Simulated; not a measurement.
**The 1T-GeSe2 bilayer (AA) under a gate**

How does the 1T-GeSe2 bilayer (AA) take up charge from its gate?

Method: plane-wave DFT, PBE-D3(BJ), built-in PAW.

## Step 1: Starting point

The cell holds 6 atoms: 4 Se and 2 Ge. Cell: a = 3.289 Å, b = 3.289 Å, c = 47.592 Å, α = 90.0°, β = 90.0°, γ = 120.0°. Regions: layer 1: 1T-GeSe2, 3 atoms (2 Se and 1 Ge); layer 2: 1T-GeSe2, 3 atoms (2 Se and 1 Ge). Vacuum lies along c.

## Step 2: Relaxation

The starting cell is a guess, so the in-plane lattice and the atoms are relaxed first, with the slab cut off from its images along the normal.

input.yaml

```yaml
crystal:
  lattice:
    - [3.28874, 0.0, 0.0]
    - [-1.64437, 2.8481323864, 0.0]
    - [0.0, 0.0, 47.5918855746]
  atoms:
    - { symbol: Se, position: [0.6666666667, 0.3333333333, 0.4128855111] }
    - { symbol: Ge, position: [0.0, 0.0, 0.440158467] }
    - { symbol: Se, position: [0.3333333333, 0.6666666667, 0.4674314228] }
    - { symbol: Se, position: [0.6666666667, 0.3333333333, 0.5325685772] }
    - { symbol: Ge, position: [0.0, 0.0, 0.559841533] }
    - { symbol: Se, position: [0.3333333333, 0.6666666667, 0.5871144889] }
  periodic: [true, true, false]
kpoints:
  mp_grid: { grid: [12, 12, 1] }
hamiltonian:
  xc: pbe
  dispersion: d3bj
scf:
  occupations: { method: fermi_dirac, width: 0.05 }
  convergence: { dr2_threshold: 1.0e-09 }
relax:
  f_tol: 0.004
  max_steps: 90
  cell: {}
output:
  write_potential: true
  write_density: true
  volumetric_format: npy
```

Run with:

```sh
$ dft run input.yaml --threads 4 --pin off --max-ram 12288MiB --backend cpu --events-out ev --progress --plain --runs-dir out
```

Numbers of over 12 decimals in the logs are rounded to 6 here.

Output:

```text
Warning: relax.cell: scf.convergence.dr2_threshold = 1e-9 eV is looser than the 1.79322299126e-10 eV advised for a relaxation that steers and ends on the stress (1e-10 eV for each atom of the cell: 6, times the square of relax.cell.stress_2d_tol = 0.05 N/m over 18.3 Å (the atoms' height at the walk's start and 5 Å past either face), 2.733e-2 GPa, over a crystal's default 0.05). What an SCF threshold leaves in a stress goes as its square root, and in the free energy as the threshold itself, and one threshold admits the most on a small cell: [figures from the program's tests cut] Set scf.convergence.dr2_threshold to 1.79322299126e-10 eV or tighter. [rest of the remark cut]
Engine: dft, aarch64-unknown-linux-gnu
Pseudopotentials: kind: paw
Pseudopotential: Se, paw, valence charge 16, recommended cutoff 420 eV (normal), Se.paw
Pseudopotential: Ge, paw, valence charge 14, recommended cutoff 420 eV (normal), Ge.paw
Functional definition: PBE
  parameter kappa = 0.804
  parameter beta = 0.066725
  exchange = pbe_x(kappa = kappa, mu = beta*pi^2/3)
  correlation = pbe_c(beta = beta)
Crystal: 6 atoms, lattice volume = 445.782 Å³
Basis set: ecut = 420 eV, 8871 PW (Γ), exchange–correlation on 48×48×640 points (8 copies of the dense FFT grid, shifted against one another)
Bands: 56, of which v1, the nominal top of the filled ones, is band 46 counted from 1 (45 counted from 0)
Symmetry: 12 space group operations
Space group: P-3m1 (ITA 164), of the structure as read, at distance tolerance 7.6e-5 Å
k-points: 19 of 144
Non-local potential: Se, projectors of the file, l = 0: 2, l = 1: 2, l = 2: 3, l = 3: 1
Non-local potential: Ge, projectors of the file, l = 0: 2, l = 1: 2, l = 2: 3, l = 3: 1
PAW form: soft (Blöchl's): semilocal exchange-correlation on the pseudo side does not see the compensation charge
PAW one-centre angular grid: Se, 590 points (default); XC on 64 Gauss nodes
PAW one-centre angular grid: Ge, 590 points (default); XC on 64 Gauss nodes
Initial density: superposition of atomic densities (neutral atoms: chi_scale 0, normalization atom), corrected by the library's trained network
Initial wavefunctions: pseudopotential atomic-orbital guess
Functional: x = pbe(κ = 0.804, μ = 0.219515), c = pbe(β = 0.066725)
SCF iter   1: F=—  HF=-30464.639427 eV  |F-HF|=—  |Δ(HF+E_count)|=         —  Δρ=2.02e-3  dr2=1.15e-1  ethr=1.77e-3  ⟨swp⟩=14.3  Hψ=6618  notcnv=0  defer=18
preconditioner: auto → LDOS  [metal: Δε(μ)=0.069 eV  Ē_g=18.902 eV  σ=0.050 eV  W_gap=0.33  n_scr=30 (ndim 8)  ℏωp=12.7 eV  f_vac=0.750  D(μ)=0.92/eV (n_scr^D=8)  β→1.0]
SCF iter   2: F=—  HF=-30464.660865 eV  |F-HF|=—  |Δ(HF+E_count)|=   2.14e-2  Δρ=2.47e-3  dr2=1.85e-1  ethr=1.25e-4  ⟨swp⟩=5.7  Hψ=2809  notcnv=0  defer=68
SCF iter   3: F=—  HF=-30464.625260 eV  |F-HF|=—  |Δ(HF+E_count)|=   3.56e-2  Δρ=3.34e-4  dr2=2.08e-3  ethr=1.25e-4  ⟨swp⟩=4.0  Hψ=1657  notcnv=0  defer=72
SCF iter   4: F=—  HF=-30464.625269 eV  |F-HF|=—  |Δ(HF+E_count)|=   9.43e-6  Δρ=1.51e-4  dr2=1.21e-4  ethr=2.27e-6  ⟨swp⟩=3.3  Hψ=2084  notcnv=0  defer=72
SCF iter   5: F=—  HF=-30464.625213 eV  |F-HF|=—  |Δ(HF+E_count)|=   5.56e-5  Δρ=4.76e-5  dr2=9.13e-6  ethr=1.32e-7  ⟨swp⟩=3.2  Hψ=2158  notcnv=0  defer=72
SCF iter   6: F=—  HF=-30464.625234 eV  |F-HF|=—  |Δ(HF+E_count)|=   2.09e-5  Δρ=3.19e-5  dr2=5.31e-6  ethr=9.92e-9  ⟨swp⟩=3.6  Hψ=2323  notcnv=0  defer=72
SCF iter   7: F=—  HF=-30464.625202 eV  |F-HF|=—  |Δ(HF+E_count)|=   3.27e-5  Δρ=1.21e-5  dr2=7.97e-7  ethr=5.77e-9  ⟨swp⟩=3.0  Hψ=1833  notcnv=0  defer=72
SCF iter   8: F=—  HF=-30464.625201 eV  |F-HF|=—  |Δ(HF+E_count)|=   2.40e-7  Δρ=2.17e-6  dr2=2.33e-8  ethr=8.66e-10  ⟨swp⟩=3.0  Hψ=1889  notcnv=0  defer=72
SCF iter   9: F=-30464.625201 eV  HF=-30464.625201 eV  |F-HF|=2.40e-9  |Δ(HF+E_count)|=   3.43e-9  Δρ=3.02e-7  dr2=4.36e-10  ethr=1.09e-12  ⟨swp⟩=11.2  Hψ=9347  notcnv=0
SCF 1 converged in 9 iterations: F = -30464.625201 eV  dr2 = 4.36e-10
  greatest PAW one-centre occupation: 1.000 electrons in one spin orbital (limit 2), on the Se atom at site 3 (counted from 0), in its partial waves of l = 2
relax step   1: F+E_penalty+E_count = -30464.62520134 eV  Δ(F+E_penalty+E_count) = +0.000e0 eV  max|allowed force component| = 5.544e0 eV/Å  Δτ_max = 0.0000 Å  P = +48.515 N/m  Ω = 445.782 Å³  fix = [c, alpha, beta]  reactions: c +0.000 N/m  (9 SCF iters, accepted)
Crystal: 6 atoms, lattice volume = 463.116 Å³
Basis set: ecut = 420 eV, 9147 PW (Γ), exchange–correlation on 48×48×640 points (8 copies of the dense FFT grid, shifted against one another)
Initial density: handed on by an earlier stage of this run
Initial wavefunctions: those handed on with the density
iter 1 solved again at ethr=1.84e-4 eV; its pass at ethr=3.10e-3 eV (dr2=1.69e-1 eV) is discarded
SCF iter   1: F=—  HF=-30467.877246 eV  |F-HF|=—  |Δ(HF+E_count)|=         —  Δρ=6.65e-3  dr2=1.70e-1  ethr=1.84e-4  ⟨swp⟩=3.7  Hψ=6054  notcnv=0
preconditioner: auto → LDOS  [metal: Δε(μ)=0.100 eV  Ē_g=10.968 eV  σ=0.050 eV  W_gap=0.43  n_scr=30 (ndim 8)  ℏωp=9.8 eV  f_vac=0.741  D(μ)=1.16/eV (n_scr^D=10)  β→1.0]
SCF iter   2: F=—  HF=-30467.861821 eV  |F-HF|=—  |Δ(HF+E_count)|=   1.54e-2  Δρ=2.10e-3  dr2=3.91e-2  ethr=1.84e-4  ⟨swp⟩=4.2  Hψ=2570  notcnv=0
SCF iter   3: F=—  HF=-30467.849172 eV  |F-HF|=—  |Δ(HF+E_count)|=   1.26e-2  Δρ=8.28e-4  dr2=1.23e-2  ethr=4.25e-5  ⟨swp⟩=3.8  Hψ=2564  notcnv=0
SCF iter   4: F=—  HF=-30467.846009 eV  |F-HF|=—  |Δ(HF+E_count)|=   3.16e-3  Δρ=1.77e-4  dr2=1.96e-4  ethr=1.34e-5  ⟨swp⟩=3.3  Hψ=1901  notcnv=0  defer=17
SCF iter   5: F=—  HF=-30467.845949 eV  |F-HF|=—  |Δ(HF+E_count)|=   5.98e-5  Δρ=4.76e-5  dr2=1.60e-5  ethr=2.13e-7  ⟨swp⟩=3.1  Hψ=2368  notcnv=0  defer=18
SCF iter   6: F=—  HF=-30467.845926 eV  |F-HF|=—  |Δ(HF+E_count)|=   2.26e-5  Δρ=1.42e-5  dr2=1.48e-6  ethr=1.73e-8  ⟨swp⟩=3.0  Hψ=2174  notcnv=0  defer=18
SCF iter   7: F=—  HF=-30467.845896 eV  |F-HF|=—  |Δ(HF+E_count)|=   2.99e-5  Δρ=4.90e-6  dr2=2.38e-7  ethr=1.61e-9  ⟨swp⟩=4.0  Hψ=2560  notcnv=0  defer=18
SCF iter   8: F=—  HF=-30467.845897 eV  |F-HF|=—  |Δ(HF+E_count)|=   1.42e-7  Δρ=1.31e-6  dr2=5.34e-9  ethr=2.59e-10  ⟨swp⟩=3.6  Hψ=1740  notcnv=0  defer=18
SCF iter   9: F=-30467.845897 eV  HF=-30467.845897 eV  |F-HF|=2.03e-9  |Δ(HF+E_count)|=   2.57e-8  Δρ=3.21e-7  dr2=4.58e-10  ethr=1.09e-12  ⟨swp⟩=11.6  Hψ=7681  notcnv=0
SCF 2 converged in 9 iterations: F = -30467.845897 eV  dr2 = 4.58e-10
[...]
relax step   6: F+E_penalty+E_count = -30468.81061386 eV  Δ(F+E_penalty+E_count) = -2.487e-3 eV  max|allowed force component| = 1.111e-2 eV/Å  Δτ_max = 0.0287 Å  P = -0.107 N/m  Ω = 530.813 Å³  energy of the carried Pulay correction = -4.248e-3 eV  fix = [c, alpha, beta]  reactions: c -0.000 N/m  (8 SCF iters, accepted)
relax step   7: F+E_penalty+E_count = -30468.81157852 eV  Δ(F+E_penalty+E_count) = -9.647e-4 eV  max|allowed force component| = 3.610e-3 eV/Å  Δτ_max = 0.0292 Å  P = +0.011 N/m  Ω = 530.685 Å³  energy of the carried Pulay correction = -4.242e-3 eV  fix = [c, alpha, beta]  reactions: c +0.000 N/m  (8 SCF iters, accepted)
relax step   8: F+E_penalty+E_count = -30468.81161660 eV  Δ(F+E_penalty+E_count) = -3.808e-5 eV  max|allowed force component| = 1.023e-3 eV/Å  Δτ_max = 0.0094 Å  P = +0.005 N/m  Ω = 530.924 Å³  energy of the carried Pulay correction = -4.253e-3 eV  fix = [c, alpha, beta]  reactions: c +0.000 N/m  (7 SCF iters, accepted)
relax step   9: F+E_penalty+E_count = -30468.81954696 eV  Δ(F+E_penalty+E_count) = -7.930e-3 eV  max|allowed force component| = 4.847e-4 eV/Å  Δτ_max = 0.0000 Å  P = +0.178 N/m  Ω = 530.924 Å³  fix = [c, alpha, beta]  reactions: c +0.000 N/m  stress off target by 1.78e-1 N/m on what of the cell is left free  SCF on the basis re-selected at this cell (its energy is not comparable with the rows above)  (8 SCF iters)
relax step  10: F+E_penalty+E_count = -30468.81959906 eV  Δ(F+E_penalty+E_count) = -5.210e-5 eV  max|allowed force component| = 1.276e-2 eV/Å  Δτ_max = 0.0041 Å  P = +0.006 N/m  Ω = 532.131 Å³  energy of the carried Pulay correction = -3.861e-5 eV  fix = [c, alpha, beta]  reactions: c +0.000 N/m  (6 SCF iters, accepted)
relax step  11: F+E_penalty+E_count = -30468.81963789 eV  Δ(F+E_penalty+E_count) = -3.883e-5 eV  max|allowed force component| = 1.635e-4 eV/Å  Δτ_max = 0.0023 Å  P = -0.002 N/m  Ω = 532.014 Å³  energy of the carried Pulay correction = -3.483e-5 eV  fix = [c, alpha, beta]  reactions: c -0.000 N/m  (6 SCF iters, accepted)
Basis set: ecut = 420 eV, 10227 PW (Γ), exchange–correlation on 50×50×640 points (8 copies of the dense FFT grid, shifted against one another)
iter 1 solved again at ethr=2.89e-7 eV; its pass at ethr=3.10e-3 eV (dr2=2.66e-4 eV) is discarded
SCF iter   1: F=—  HF=-30468.813563 eV  |F-HF|=—  |Δ(HF+E_count)|=         —  Δρ=1.36e-4  dr2=2.06e-6  ethr=2.89e-7  ⟨swp⟩=5.2  Hψ=8983  notcnv=0
preconditioner: auto → LDOS  [metal: Δε(μ)=0.021 eV  Ē_g=10.103 eV  σ=0.050 eV  W_gap=0.10  n_scr=48 (ndim 8)  ℏωp=9.1 eV  f_vac=0.736  D(μ)=1.57/eV (n_scr^D=10)  β→1.0]
SCF iter   2: F=—  HF=-30468.819672 eV  |F-HF|=—  |Δ(HF+E_count)|=   6.11e-3  Δρ=2.65e-6  dr2=4.90e-8  ethr=2.24e-9  ⟨swp⟩=4.8  Hψ=3189  notcnv=0  defer=7
SCF iter   3: F=—  HF=-30468.819671 eV  |F-HF|=—  |Δ(HF+E_count)|=   7.68e-7  Δρ=2.22e-6  dr2=4.02e-8  ethr=5.33e-11  ⟨swp⟩=3.5  Hψ=2255  notcnv=0  defer=7
SCF iter   4: F=—  HF=-30468.819671 eV  |F-HF|=—  |Δ(HF+E_count)|=   1.44e-7  Δρ=7.72e-7  dr2=4.24e-9  ethr=4.37e-11  ⟨swp⟩=2.0  Hψ=1547  notcnv=0  defer=7
SCF iter   5: F=-30468.819671 eV  HF=-30468.819671 eV  |F-HF|=4.71e-8  |Δ(HF+E_count)|=   2.35e-7  Δρ=2.12e-7  dr2=7.29e-10  ethr=1.09e-12  ⟨swp⟩=18.0  Hψ=8333  notcnv=0
SCF 12 converged in 5 iterations: F = -30468.819671 eV  dr2 = 7.29e-10
relax step  12: F+E_penalty+E_count = -30468.81967120 eV  Δ(F+E_penalty+E_count) = -3.331e-5 eV  max|allowed force component| = 1.448e-4 eV/Å  Δτ_max = 0.0000 Å  P = -0.002 N/m  Ω = 532.014 Å³  fix = [c, alpha, beta]  reactions: c -0.000 N/m  stress off target by 2.24e-3 N/m on what of the cell is left free  SCF on the basis re-selected at this cell (its energy is not comparable with the rows above)  (5 SCF iters)
basis re-selected at this cell: Δ(F+E_penalty+E_count) = -3.331e-5 eV, ΔP = -0.001 N/m vs the last step (what re-selecting the basis moved, of the pressure what is left beyond the Pulay correction that the steps carried, after the strain that the cell walked since its last selection, with what the two solves' SCF thresholds leave and, on support functions, any second-order correction that the steps lacked; it is no measure of the basis error at this ecutwfc). The dense FFT grid was sized anew with the basis: this SCF ran on 25×25×320 points, the steps before it on 24×24×320, so part of this shift can come from that change (see relax.cell in the input reference). [rest of the remark cut]
WARN: The output density's exchange-correlation potential varies sharply where the density is thin. Do not read a vacuum level from v_tot or v_xc, or from such a field of the output density. On a cell that repeats whose density bears no net charge and no dipole along the vacuum's axis use v_es (v_loc + v_h of the components); under efield.dipole_correction with no amplitude use v_es + v_field, which holds any externa [...]
SCF converged after 5 iterations
Free energy (F): -30468.819671 eV
Harris-Foulkes:  -30468.819671 eV  (|F-HF|=4.71e-8)
Internal energy: -30468.806950 eV  (E = F + TS)
E sigma→0 (E₀):  -30468.813311 eV
Entropy (-TS):   -0.012721 eV (-2.120 meV/atom)
Fermi energy:    -5.526181 eV
--- Per-component energies (eV) ---
  E_band       = -3075.894947
  E_kinetic    = 696.196290
  E_local      = -571998.977601  (includes V_loc(G=0)·N_el)
  E_nonlocal   = -1543.228734
  E_hartree    = 285022.703312
  E_xc         = -566.943958
  E_vxc        = -520.740997  (∫ρ·V_xc dr)
  E_paw        = -11687.702274  (= ΣΔE_a)
  E_vpaw       = 245.437159  (= ΣTr[D̂ρ^β])
  E_aug_tail   = -0.001767  (compensation charges beyond the density's cutoff)
  E_ewald      = 269610.980437
  E_disp       = -1.832654  (pairwise vdW)
  E_smearing   = -0.012721  (= −TS)
  E_closure    = 0.000000  (closes the sum)
  Σ components = -30468.819671   (vs F -30468.819671, Δ=0.00e0)
--- Forces (eV/Å), atoms counted from 1 ---
  atom   1  Se    -0.00000000    -0.00000000     0.00006043
  atom   2  Ge    -0.00000000     0.00000000     0.00003487
  atom   3  Se     0.00000000     0.00000000     0.00014476
  atom   4  Se    -0.00000000    -0.00000000    -0.00014476
  atom   5  Ge     0.00000000    -0.00000000    -0.00003487
  atom   6  Se    -0.00000000     0.00000000    -0.00006043
  max |Σ_I F_I| component: 4.63e-18 eV/Å
--- 2D stress c σ (N/m, compression-positive) ---
       -0.002240      -0.000000      -0.000000
       -0.000000      -0.002240      -0.000000
       -0.000000      -0.000000      -0.000000
  P = ½ c Tr σ = -0.0022 N/m
--- Band table (eV; the first three rows and the last of 19) ---
  k-point 0: bands = [... 42 lower, -5.7541, -5.7541, -5.6585, -5.6585, -4.5583, -3.7207, -2.3396, -2.2343, ... 6 higher]
  k-point 1: bands = [... 42 lower, -6.1597, -6.0500, -5.6506, -5.5358, -3.9161, -3.4921, -1.9641, -1.8215, ... 6 higher]
  k-point 2: bands = [... 42 lower, -6.9732, -6.2103, -5.6820, -5.5153, -3.8361, -3.5415, -1.9244, -1.4462, ... 6 higher]
  k-point 18: bands = [... 42 lower, -7.2566, -7.2566, -6.4932, -6.4932, -4.8565, -4.1402, -0.9687, -0.9687, ... 6 higher]
  the weakly bound empty levels are not read free of the cell's end (no_gap_told)
--- Relaxed structure (10 steps of the walk, 10 accepted, 2 SCFs on fresh bases) ---
  F+E_penalty+E_count = -30468.81967120 eV   max|allowed force component| = 1.448e-4 eV/Å   (the final SCF, on the basis selected at the relaxed cell)
  cell:  # Å, volume = 532.0135 Å³
    - [3.592771, 0.0, 0]
    - [-1.796386, 3.111431, 0]
    - [0, 0, 47.5918855746]
  atoms:
    - { symbol: Se, position: [0.666667, 0.333333, 0.405582] }
    - { symbol: Ge, position: [0, 0, 0.437490] }
    - { symbol: Se, position: [0.333333, 0.666667, 0.469442] }
    - { symbol: Se, position: [0.666667, 0.333333, 0.530558] }
    - { symbol: Ge, position: [0, 0, 0.562510] }
    - { symbol: Se, position: [0.333333, 0.666667, 0.594418] }
```

Wall time 78 s (4 threads of Arm Neoverse V2, shared host); peak memory 1.3 GiB.

Step by step:

| step | energy less that of the first step (eV) | largest force component (eV/Å) | volume (Å³) |
| --- | --- | --- | --- |
| 1 | 0.0000 | 5.5445 | 445.78 |
| 2 | -3.2207 | 1.2614 | 463.12 |
| 3 | -4.0450 | 0.6471 | 507.58 |
| 4 | -4.1703 | 0.1604 | 529.33 |
| 5 | -4.1829 | 0.0272 | 531.83 |
| 6 | -4.1854 | 0.0111 | 530.81 |
| 7 | -4.1864 | 0.0036 | 530.69 |
| 8 | -4.1864 | 0.0010 | 530.92 |
| 9* | -4.1943 | 0.0005 | 530.92 |
| 10 | -4.1944 | 0.0128 | 532.13 |
| 11 | -4.1944 | 0.0002 | 532.01 |
| 12* | -4.1945 | 0.0001 | 532.01 |

Relaxation steps marked * repeat the geometry before them on a plane-wave basis chosen anew for their cell, so energy and pressure can jump there.

Forces are held to the 12 operations that the run works with; a distortion that breaks them can't arise in this run.

| cell as run | before | after | change |
| --- | --- | --- | --- |
| a (Å) | 3.289 | 3.593 | +9.2 % |
| b (Å) | 3.289 | 3.593 | +9.2 % |

The atoms that moved most (Å, along periodic axes as changes of fractional coordinates times the final cell, across vacuum about the mean position):

```
atom     dx     dy      dz  length
 Se1  0.000  0.000  -0.348   0.348
 Se6  0.000  0.000   0.348   0.348
 Ge2  0.000  0.000  -0.127   0.127
 Ge5  0.000  0.000   0.127   0.127
 Se3  0.000  0.000   0.096   0.096
 Se4  0.000  0.000  -0.096   0.096
```

The relaxed structure:

```cif
data_structure
_symmetry_space_group_name_H-M 'P 1'
_symmetry_Int_Tables_number 1
_cell_length_a 3.5928
_cell_length_b 3.5928
_cell_length_c 47.5919
_cell_angle_alpha 90.000
_cell_angle_beta 90.000
_cell_angle_gamma 120.000
_cell_volume 532.01
loop_
_atom_site_label
_atom_site_type_symbol
_atom_site_fract_x
_atom_site_fract_y
_atom_site_fract_z
_atom_site_occupancy
Se1 Se 0.66667 0.33333 0.40558 1
Ge2 Ge 0.00000 0.00000 0.43749 1
Se3 Se 0.33333 0.66667 0.46944 1
Se4 Se 0.66667 0.33333 0.53056 1
Ge5 Ge 0.00000 0.00000 0.56251 1
Se6 Se 0.33333 0.66667 0.59442 1
```

Numbers from this step:

```
energy at zero smearing : -30468.8133 eV
```

The lattice constant a goes from 3.289 to 3.593 Å.

[end of part 1 of 3]

[Logs are printed without paths, hosts, clocks, repeated set-up lines and the standing remarks that a program may print on its own settings, such as how far it seeks lower states.]

[Hosts, paths, dates, database ids (printed as entryN), source tags and the programs' standing remarks are cut or masked in the printed files.]

[Maps of the electrostatic potential energy from the program leave out the sawtooth potential of an applied field or a dipole correction, so their vacuum need not be flat; planar profiles and work functions include it.]
